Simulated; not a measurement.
**ZrGe (model cell, started as rocksalt type): converging a phonon calculation**

Aim: how dense must the meshes and how high the cutoff be for the phonons of ZrGe (model cell, started as rocksalt type)?

Method: DFT PBEsol, scalar-relativistic, plane waves, PAW.

Most raw output is cut from this account.

The structure was built from a prototype and need not be the compound's stable phase.

### Step 1. The structure

It takes space group Fm-3m (No. 225, cubic). Conventional cell: a = 5.413 Å, b = 5.413 Å, c = 5.413 Å, α = 90.00°, β = 90.00°, γ = 90.00°. Nearest to Zr lie 6 Ge at 2.71 Å. Ge has 6 Zr at 2.71 Å nearest. Farther neighbours are not listed.

### Step 2. Tight relaxation

Phonons need a cell at rest on their own settings, so the relaxation is repeated with tight tolerances on forces and stress on the k mesh and occupations of the first response run.

The input, input.yaml:

```yaml
crystal:
  lattice:
    - [0.0, 2.7064832108, 2.7064832108]
    - [2.7064832108, 0.0, 2.7064832108]
    - [2.7064832108, 2.7064832108, 0.0]
  atoms:
    - { symbol: Zr, position: [0.0, 0.0, 0.0] }
    - { symbol: Ge, position: [0.5, 0.5, 0.5] }
kpoints:
  mp_grid: { grid: [16, 16, 16] }
hamiltonian:
  xc: pbesol
scf:
  occupations: { method: methfessel_paxton, width: 0.2 }
output:
  forces: true
  stress: true
  eigenvalues: true
relax:
  adjacent_minimum: "off"
  f_tol: 0.001
  max_steps: 60
  cell: { stress_tol: 0.01 }
```

Run with:

```console
$ dft run input.yaml --threads 8 --pin off --max-ram 14336MiB --backend cpu --events-out ev --progress --plain --runs-dir out
```

Run time: 6.1 s. Hardware: 8 threads of AMD EPYC 7R43, shared host; peak memory 0.5 GiB.

Little changed from the start: no atom moved by 0.005 Å and no cell edge by 0.1 %.

Numbers from this step:

- pressure: -5.31e-5 GPa
- volume per atom: 19.81 Å³
- gap on the k-mesh: 0 eV

The forces vanish by symmetry and the pressure is 0.000 GPa, within the tolerances set. The cell now holds 19.81 Å³/atom.

### Step 3. The dispersion

Stability and thermal properties need the whole zone. Linear response on a 4×4×4 q mesh gives force constants as far as a supercell of that size would.

The input, input.yaml:

```yaml
crystal:
  lattice:
    - [0.0, 2.7059586679, 2.7059586679]
    - [2.7059586679, 0.0, 2.7059586679]
    - [2.7059586679, 2.7059586679, 0.0]
  atoms:
    - { symbol: Zr, position: [0.0, 0.0, 0.0] }
    - { symbol: Ge, position: [0.5, 0.5, 0.5] }
kpoints:
  mp_grid: { grid: [16, 16, 16] }
hamiltonian:
  xc: pbesol
scf:
  occupations: { method: methfessel_paxton, width: 0.2 }
output:
  eigenvalues: true
phonons:
  method: dfpt
  qmesh: [4, 4, 4]
  temperatures: { t_max: 1000, t_step: 50 }
  qpath:
    path:
      - [[0.0, 0.0, 0.0], [0.5, 0.0, 0.5], [0.625, 0.25, 0.625]]
      - [[0.375, 0.375, 0.75], [0.0, 0.0, 0.0], [0.5, 0.5, 0.5], [0.5, 0.25, 0.75], [0.5, 0.0, 0.5]]
    npoints: 10
```

Elapsed: 8.3 min, on 8 threads; peak memory 6.4 GiB; 58 min of CPU time.

This step gave:

| Quantity | Value |
| --- | --- |
| sum-rule residual before enforcement | 1.90e-5 eV/Å² |
| lowest frequency on the path | 0 cm⁻¹ |
| point group | m-3m |
| highest frequency on the path or at a solved wavevector | 252.2 cm⁻¹ |
| mean frequency | 181.2 cm⁻¹ |
| Debye temperature (second moment) | 353 K |
| logarithmic mean frequency | 169.9 cm⁻¹ |
| highest optical mode at the zone centre (no LO-TO term) | 252.2 cm⁻¹ |
| lowest optical zone-centre mode | 252.2 cm⁻¹ |
| lowest mode on the q mesh (acoustic modes at Γ apart) | 64.63 cm⁻¹ |
| zero-point energy per atom | 33.7 meV |
| heat capacity at 300 K | 23.30 J/(mol atoms K) |
| vibrational entropy at 300 K | 30.89 J/(mol atoms K) |

Frequencies (cm⁻¹) solved at each irreducible wavevector; negative means imaginary. Frequencies by wavevector, by row:

```tsv
q in reciprocal lattice units	star	mode 1	mode 2	mode 3	mode 4	mode 5	mode 6
0 0 0	1	0	0	0	252.2	252.2	252.2
0 0 0.25	8	98	98	126	234.5	234.5	247.2
0 0 -0.5	4	167.2	167.2	197.5	197.5	218	219.2
0 0.25 0.25	6	64.6	64.6	170.7	207.3	243.6	243.6
0 0.25 -0.5	24	132.5	136.4	151.1	224.2	230.1	244
0 0.25 -0.25	12	84.3	163.4	198.3	204.4	214.5	247.3
0 -0.5 -0.5	3	99.1	99.1	100.9	239.1	239.1	241.9
0.25 -0.5 -0.25	6	104.7	104.7	188.2	208.9	243.4	243.4
```

Interpolated from a 4×4×4 q mesh. The phonon branches at the labelled points (cm⁻¹):

```tsv
point	branch 1	branch 2	branch 3	branch 4	branch 5	branch 6
Γ	0	0	0	252	252	252
halfway	65	65	171	207	244	244
X	99	99	101	239	239	242
halfway	104	111	113	234	242	243
U	106	140	145	221	243	245
jump to K	106	140	145	221	243	245
halfway	66	131	161	222	230	247
Γ	0	0	0	252	252	252
halfway	98	98	126	234	234	247
L	167	167	198	198	218	219
halfway	137	146	187	203	236	237
W	105	105	188	209	243	243
halfway	101	106	140	232	242	243
X	99	99	101	239	239	242
```

Symmetry leaves 8 wavevectors to solve. The lowest mode among them, the acoustic zeros apart, lies at q = (0, 0.25, 0.25) and is real, 64.6 cm⁻¹.

### Step 4. Another q mesh, q mesh 2×2×2

The q mesh is changed to 2×2×2, to see how far the force constants must reach.

input.yaml: that of step 3 with these lines changed.

```diff
@@ -18,3 +18,3 @@
   method: dfpt
-  qmesh: [4, 4, 4]
+  qmesh: [2, 2, 2]
   temperatures: { t_max: 1000, t_step: 50 }
```

The job ended after 76 s (8 threads; peak memory 2.1 GiB).

Frequencies (cm⁻¹) solved at each irreducible wavevector; negative means imaginary. Frequencies by wavevector, by row:

```tsv
q in reciprocal lattice units	star	mode 1	mode 2	mode 3	mode 4	mode 5	mode 6
0 0 0	1	0	0	0	252.2	252.2	252.2
0 0 -0.5	4	167.2	167.2	197.5	197.5	218	219.2
0 -0.5 -0.5	3	99.1	99.1	100.9	239.1	239.1	241.9
```

The mean frequency is 180.9 cm⁻¹, -0.3 cm⁻¹ against the base run.

### Step 5. Another q mesh, k-mesh 18×18×18, q mesh 3×3×3

The q mesh is changed to 3×3×3, to see how far the force constants must reach; the k mesh is 18×18×18, against 16×16×16 in the base run, so that the q mesh divides it.

input.yaml: that of step 4 with these lines changed.

```diff
@@ -9,3 +9,3 @@
 kpoints:
-  mp_grid: { grid: [16, 16, 16] }
+  mp_grid: { grid: [18, 18, 18] }
 hamiltonian:
@@ -18,3 +18,3 @@
   method: dfpt
-  qmesh: [2, 2, 2]
+  qmesh: [3, 3, 3]
   temperatures: { t_max: 1000, t_step: 50 }
```

The job ended after 4.6 min (8 threads; peak memory 5 GiB).

The mean frequency is 180.9 cm⁻¹, -0.3 cm⁻¹ against the base run, whose k mesh differs too.

### Step 6. Another q mesh, k-mesh 18×18×18, q mesh 6×6×6

The q mesh is changed to 6×6×6, to see how far the force constants must reach; the k mesh is 18×18×18, against 16×16×16 in the base run, so that the q mesh divides it.

input.yaml: that of step 5 with these lines changed.

```diff
@@ -18,3 +18,3 @@
   method: dfpt
-  qmesh: [3, 3, 3]
+  qmesh: [6, 6, 6]
   temperatures: { t_max: 1000, t_step: 50 }
```

It took 16 min on 8 threads; peak memory 7.8 GiB.

The run was cut off at the time limit after its SCF cycle had converged; no result of it is taken.

The program's message: “Warning: RAYON”

### Step 7. Another k mesh, k-mesh 6×6×6, q mesh 2×2×2

The k mesh is changed to 6×6×6 on a small fixed q mesh, to find the coarsest that serves.

input.yaml: that of step 6 with these lines changed.

```diff
@@ -9,3 +9,3 @@
 kpoints:
-  mp_grid: { grid: [18, 18, 18] }
+  mp_grid: { grid: [6, 6, 6] }
 hamiltonian:
@@ -18,3 +18,3 @@
   method: dfpt
-  qmesh: [6, 6, 6]
+  qmesh: [2, 2, 2]
   temperatures: { t_max: 1000, t_step: 50 }
```

The job ended after 9.1 s (8 threads; peak memory 0.57 GiB; 52 s of CPU time).

The run finished; it serves as a test, and its numbers are not taken as the result.

### Step 8. Another k mesh, k-mesh 8×8×8, q mesh 2×2×2

The k mesh is changed to 8×8×8 on a small fixed q mesh, to find the coarsest that serves.

input.yaml: that of step 7 with these lines changed.

```diff
@@ -9,3 +9,3 @@
 kpoints:
-  mp_grid: { grid: [6, 6, 6] }
+  mp_grid: { grid: [8, 8, 8] }
 hamiltonian:
```

Elapsed: 15 s, on 8 threads; peak memory 0.65 GiB.

The run finished; it serves as a test, and its numbers are not taken as the result.

### Step 9. Another k mesh, k-mesh 12×12×12, q mesh 2×2×2

The k mesh is changed to 12×12×12 on a small fixed q mesh, to find the coarsest that serves.

input.yaml: that of step 8 with these lines changed.

```diff
@@ -9,3 +9,3 @@
 kpoints:
-  mp_grid: { grid: [8, 8, 8] }
+  mp_grid: { grid: [12, 12, 12] }
 hamiltonian:
```

The job ended after 37 s (8 threads; peak memory 1.1 GiB).

The highest optical mode at the zone centre (no LO-TO term) is 251.4 cm⁻¹, -0.8 cm⁻¹ against the base run.

### Step 10. Another k mesh, q mesh 2×2×2

The k mesh is changed to 16×16×16 on a small fixed q mesh, to find the coarsest that serves.

input.yaml: that of step 9 with these lines changed.

```diff
@@ -9,3 +9,3 @@
 kpoints:
-  mp_grid: { grid: [12, 12, 12] }
+  mp_grid: { grid: [16, 16, 16] }
 hamiltonian:
```

Wall time 69 s (8 threads); peak memory 2.1 GiB.

The highest optical mode at the zone centre (no LO-TO term) is 252.2 cm⁻¹, +0.0 cm⁻¹ against the base run.

### Step 11. Another k mesh, k-mesh 24×24×24, q mesh 2×2×2

The k mesh is changed to 24×24×24 on a small fixed q mesh, to find the coarsest that serves.

input.yaml: that of step 10 with these lines changed.

```diff
@@ -9,3 +9,3 @@
 kpoints:
-  mp_grid: { grid: [16, 16, 16] }
+  mp_grid: { grid: [24, 24, 24] }
 hamiltonian:
```

Elapsed: 3.6 min, on 8 threads; peak memory 5.9 GiB.

Frequencies (cm⁻¹) solved at each irreducible wavevector; negative means imaginary. Frequencies by wavevector, by row:

```tsv
q in reciprocal lattice units	star	mode 1	mode 2	mode 3	mode 4	mode 5	mode 6
0 0 0	1	0	0	0	252.1	252.1	252.1
0 0 -0.5	4	167.1	167.1	197.5	197.5	218	219.2
0 -0.5 -0.5	3	98.6	98.6	100.7	239.1	239.1	241.9
```

The highest optical mode at the zone centre (no LO-TO term) is 252.1 cm⁻¹, -0.1 cm⁻¹ against the base run.

### Step 12. The series together

Times are for 8 threads of AMD EPYC 7R43, shared host. The runs compared:

```tsv
no.	k-mesh	lowest mode on the q mesh (acoustic modes at Γ apart) (cm⁻¹)	highest frequency on the path or at a solved wavevector (cm⁻¹)	time	memory (GiB)
1	12×12×12	96.97	251.4	37 s	1.1
2	16×16×16	99.07	252.2	69 s	2.1
3	24×24×24	98.61	252.1	3.6 min	5.9
```

The phonon density of states has structure finer than the step of the table below, so its rows give means over 10 cm⁻¹, whole bins alone (the curve runs from 1 to 251 cm⁻¹). Peaks (cm⁻¹: height): 12×12×12 109.0: 0.0604, 201.0: 0.0573, 241.0: 0.114; 16×16×16 109.0: 0.0631, 201.0: 0.0568, 243.0: 0.120; 24×24×24 109.0: 0.0624, 201.0: 0.0566, 243.0: 0.119.

The runs together. Table of phonon density of states by wavenumber; means over each step; values in 1/cm⁻¹/cell:

```tsv
wavenumber (cm⁻¹)	12×12×12	16×16×16	24×24×24
10	3.9e-5	3.9e-5	3.9e-5
20	2.1e-4	2.1e-4	2.1e-4
30	5.3e-4	5.4e-4	5.4e-4
40	0.00106	0.00108	0.00108
50	0.00176	0.00180	0.00180
60	0.00281	0.00284	0.00285
70	0.00430	0.00435	0.00437
80	0.00671	0.00671	0.00676
90	0.0115	0.0112	0.0113
100	0.0289	0.0268	0.0275
110	0.0471	0.0479	0.0477
120	0.0325	0.0327	0.0325
130	0.0283	0.0283	0.0282
140	0.0268	0.0267	0.0266
150	0.0267	0.0264	0.0264
160	0.0255	0.0259	0.0258
170	0.0196	0.0187	0.0188
180	0.0232	0.0247	0.0245
190	0.0119	0.0122	0.0121
200	0.0354	0.0338	0.0338
210	0.0357	0.0352	0.0352
220	0.0411	0.0399	0.0399
230	0.0530	0.0498	0.0498
240	0.0940	0.0919	0.0919
```

The runs together, line C_V. The C_V by temperature; values in J/mol-atom/K:

```tsv
temperature (K)	12×12×12	16×16×16 = 24×24×24
0	0	0
50	5.30	5.26
100	14.7	14.7
150	19.3	19.3
200	21.5	21.5
250	22.7	22.7
300	23.3	23.3
350	23.7	23.7
400	24.0	24.0
450	24.2	24.2
500	24.3	24.3
550	24.4	24.4
600	24.5	24.5
650	24.6	24.6
700	24.6	24.6
750	24.7	24.7
800	24.7	24.7
850	24.7	24.7
900	24.8	24.8
950	24.8	24.8
1000	24.8	24.8
```

### Step 13. Another cutoff, cutoff 170 eV, q mesh 2×2×2

The cutoff is set to 170 eV on a small fixed q mesh.

input.yaml: that of step 11 with these lines changed.

```diff
@@ -9,3 +9,3 @@
 kpoints:
-  mp_grid: { grid: [24, 24, 24] }
+  mp_grid: { grid: [16, 16, 16] }
 hamiltonian:
@@ -25 +25,3 @@
     npoints: 10
+basis:
+  ecutwfc: 170
```

The job ended after 39 s (8 threads; peak memory 1.4 GiB; 4.1 min of CPU time).

The run finished; it serves as a test, and its numbers are not taken as the result.

### Step 14. Another cutoff, cutoff 230 eV, q mesh 2×2×2

The cutoff is set to 230 eV on a small fixed q mesh.

input.yaml: that of step 13 with these lines changed.

```diff
@@ -26,2 +26,2 @@
 basis:
-  ecutwfc: 170
+  ecutwfc: 230
```

Run time: 44 s. Hardware: 8 threads; peak memory 1.3 GiB.

The run finished; it serves as a test, and its numbers are not taken as the result.

### Step 15. Another cutoff, cutoff 290 eV, q mesh 2×2×2

The cutoff is set to 290 eV on a small fixed q mesh.

input.yaml: that of step 14 with these lines changed.

```diff
@@ -26,2 +26,2 @@
 basis:
-  ecutwfc: 230
+  ecutwfc: 290
```

Run time: 55 s. Hardware: 8 threads; peak memory 1.5 GiB; 6 min of CPU time.

The run finished; it serves as a test, and its numbers are not taken as the result.

### Step 16. Another cutoff, cutoff 360 eV, q mesh 2×2×2

The cutoff is set to 360 eV on a small fixed q mesh.

input.yaml: that of step 15 with these lines changed.

```diff
@@ -26,2 +26,2 @@
 basis:
-  ecutwfc: 290
+  ecutwfc: 360
```

The job ended after 48 s (8 threads; peak memory 1.8 GiB; 5.3 min of CPU time).

Frequencies (cm⁻¹) solved at each irreducible wavevector; negative means imaginary. Frequencies by wavevector, by row:

```tsv
q in reciprocal lattice units	star	mode 1	mode 2	mode 3	mode 4	mode 5	mode 6
0 0 0	1	0	0	0	252.3	252.3	252.3
0 0 -0.5	4	167.2	167.2	197.5	197.5	218	219.1
0 -0.5 -0.5	3	99.1	99.1	100.8	239.1	239.1	241.9
```

The highest optical mode at the zone centre (no LO-TO term) is 252.3 cm⁻¹, +0.1 cm⁻¹ against the base run.

### Step 17. Another cutoff, cutoff 550 eV, q mesh 2×2×2

The cutoff is set to 550 eV on a small fixed q mesh.

input.yaml: that of step 16 with these lines changed.

```diff
@@ -26,2 +26,2 @@
 basis:
-  ecutwfc: 360
+  ecutwfc: 550
```

The job ended after 61 s (8 threads; peak memory 2.7 GiB; 7.2 min of CPU time).

Frequencies (cm⁻¹) solved at each irreducible wavevector; negative means imaginary. Frequencies by wavevector, by row:

```tsv
q in reciprocal lattice units	star	mode 1	mode 2	mode 3	mode 4	mode 5	mode 6
0 0 0	1	0	0	0	252.2	252.2	252.2
0 0 -0.5	4	167.2	167.2	197.5	197.5	218	219.2
0 -0.5 -0.5	3	99.1	99.1	100.8	239.1	239.1	241.9
```

The highest optical mode at the zone centre (no LO-TO term) is 252.2 cm⁻¹, +0.0 cm⁻¹ against the base run.

### Step 18. The ladder

Times are for 8 threads of AMD EPYC 7R43, shared host. Results by setting:

```tsv
no.	run	zero point energy (eV/cell)	Debye temperature (second moment) (K)	logarithmic mean frequency (cm⁻¹)	lowest mode on the q mesh (acoustic modes at Γ apart) (cm⁻¹)	zero-point energy per atom (meV)	time	memory (GiB)
1	dispersion	0.06740	353	169.9	64.63	33.7	8.3 min	6.4
2	q series	0.06730	351	171.1	99.07	33.65	76 s	2.1
3	q series	0.06729	353	169.4	83.73	33.64	4.6 min	5.0
4	cut series	0.06730	351	171.1	99.06	33.65	48 s	1.8
5	cut series	0.06730	351	171.1	99.06	33.65	61 s	2.7
```

The phonon density of states has structure finer than the step of the table below, so its rows give means over 10 cm⁻¹, whole bins alone (the curve runs from 1 to 253 cm⁻¹). Peaks (cm⁻¹: height): dispersion 107.0: 0.0414, 243.0: 0.188; q series (2) 109.0: 0.0631, 201.0: 0.0568, 243.0: 0.120; q series (3) 107.0: 0.0513, 183.0: 0.0379, 205.0: 0.0528, 243.0: 0.131; cut series (4) 109.0: 0.0630, 201.0: 0.0567, 243.0: 0.120; cut series (5) 109.0: 0.0631, 201.0: 0.0568, 243.0: 0.120.

The runs together. Table of phonon density of states by wavenumber; means over each step; values in 1/cm⁻¹/cell:

```tsv
wavenumber (cm⁻¹)	dispersion	q series (2)	q series (3)	cut series (4)	cut series (5)
10	5.7e-5	3.9e-5	1.1e-4	3.9e-5	3.9e-5
20	3.9e-4	2.1e-4	6.5e-4	2.1e-4	2.1e-4
30	0.00102	5.4e-4	0.00146	5.4e-4	5.4e-4
40	0.00207	0.00108	0.00250	0.00108	0.00108
50	0.00358	0.00180	0.00381	0.00180	0.00180
60	0.00553	0.00284	0.00541	0.00284	0.00284
70	0.00787	0.00435	0.00743	0.00435	0.00435
80	0.0108	0.00671	0.0101	0.00671	0.00671
90	0.0154	0.0112	0.0142	0.0112	0.0112
100	0.0281	0.0268	0.0242	0.0269	0.0269
110	0.0339	0.0479	0.0384	0.0479	0.0479
120	0.0258	0.0327	0.0272	0.0327	0.0327
130	0.0240	0.0283	0.0248	0.0283	0.0283
140	0.0237	0.0267	0.0241	0.0267	0.0267
150	0.0242	0.0264	0.0244	0.0264	0.0264
160	0.0259	0.0259	0.0257	0.0259	0.0259
170	0.0213	0.0187	0.0214	0.0187	0.0187
180	0.0260	0.0247	0.0274	0.0247	0.0247
190	0.0180	0.0122	0.0148	0.0122	0.0122
200	0.0158	0.0338	0.0231	0.0338	0.0338
210	0.0428	0.0352	0.0382	0.0351	0.0352
220	0.0419	0.0399	0.0404	0.0398	0.0399
230	0.0510	0.0498	0.0492	0.0497	0.0498
240	0.112	0.0919	0.100	0.0918	0.0919
```

The runs together, line C_V. The C_V by temperature; values in J/mol-atom/K:

```tsv
temperature (K)	dispersion	q series (2)	q series (3)	cut series (4)	cut series (5)
0	0	0	0	0	0
50	5.36	5.26	5.38	5.26	5.26
100	14.6	14.7	14.6	14.7	14.7
150	19.3	19.3	19.3	19.3	19.3
200	21.5	21.5	21.5	21.5	21.5
250	22.6	22.7	22.6	22.7	22.7
300	23.3	23.3	23.3	23.3	23.3
350	23.7	23.7	23.7	23.7	23.7
400	24.0	24.0	24.0	24.0	24.0
450	24.2	24.2	24.2	24.2	24.2
500	24.3	24.3	24.3	24.3	24.3
550	24.4	24.4	24.4	24.4	24.4
600	24.5	24.5	24.5	24.5	24.5
650	24.6	24.6	24.6	24.6	24.6
700	24.6	24.6	24.6	24.6	24.6
750	24.7	24.7	24.7	24.7	24.7
800	24.7	24.7	24.7	24.7	24.7
850	24.7	24.7	24.7	24.7	24.7
900	24.8	24.8	24.8	24.8	24.8
950	24.8	24.8	24.8	24.8	24.8
1000	24.8	24.8	24.8	24.8	24.8
```

### Step 19. Outcome

| Property | Result |
| --- | --- |
| mean frequency, q mesh 2×2×2 | 181 cm⁻¹ |
| mean frequency, q mesh 3×3×3 | 181 cm⁻¹ |
| highest optical mode at the zone centre (no LO-TO term), k-mesh 6×6×6 | 254 cm⁻¹ |
| highest optical mode at the zone centre (no LO-TO term), k-mesh 8×8×8 | 251 cm⁻¹ |
| highest optical mode at the zone centre (no LO-TO term), k-mesh 12×12×12 | 251 cm⁻¹ |
| highest optical mode at the zone centre (no LO-TO term), k-mesh 16×16×16 | 252 cm⁻¹ |
| highest optical mode at the zone centre (no LO-TO term), k-mesh 24×24×24 | 252 cm⁻¹ |
| highest optical mode at the zone centre (no LO-TO term), cutoff 170 eV | 203 cm⁻¹ |
| highest optical mode at the zone centre (no LO-TO term), cutoff 230 eV | 242 cm⁻¹ |
| highest optical mode at the zone centre (no LO-TO term), cutoff 290 eV | 255 cm⁻¹ |
| highest optical mode at the zone centre (no LO-TO term), cutoff 360 eV | 252 cm⁻¹ |
| highest optical mode at the zone centre (no LO-TO term), cutoff 550 eV | 252 cm⁻¹ |

What this shows: Over the whole q mesh series, coarse runs included, the mean frequency runs from 180.9 to 181.2 cm⁻¹; from 2×2×2 on it stays within 0.3 cm⁻¹ of the finest run (4×4×4), against a tolerance of 1.8. The k mesh changes along this series too, so part of the change is its. Over the whole k mesh series, coarse runs included, the lowest mode on the q mesh (acoustic modes at Γ apart) runs from 92.6 to 99.1 cm⁻¹; from 12×12×12 on all solved modes stay within 2.1 cm⁻¹ of the finest run (24×24×24), against a tolerance of 2.5. Over the whole cutoff series, coarse runs included, the lowest mode on the q mesh (acoustic modes at Γ apart) runs from -40.0 to 109.6 cm⁻¹; from 360 eV on all solved modes stay within 0.1 cm⁻¹ of the finest run (550 eV), against a tolerance of 2.5. All runs share the cell relaxed at the base settings, which is not exactly at rest under another k mesh or cutoff. With no gap, or one that is small against the smearing, the frequencies hang on the k mesh and the smearing, most of all near Kohn anomalies. The starting cell was built on a prototype and not taken from a measurement, so the phase need not exist. These are harmonic frequencies at zero temperature: anharmonic shifts, linewidths and thermal expansion are left out.

[Logs are printed without paths, hosts, clocks, repeated set-up lines and the standing remarks that a program may print on its own settings, such as how far it seeks lower states.]

[Hosts, paths, dates, database ids (printed as entryN), source tags and the programs' standing remarks are cut or masked in the printed files.]
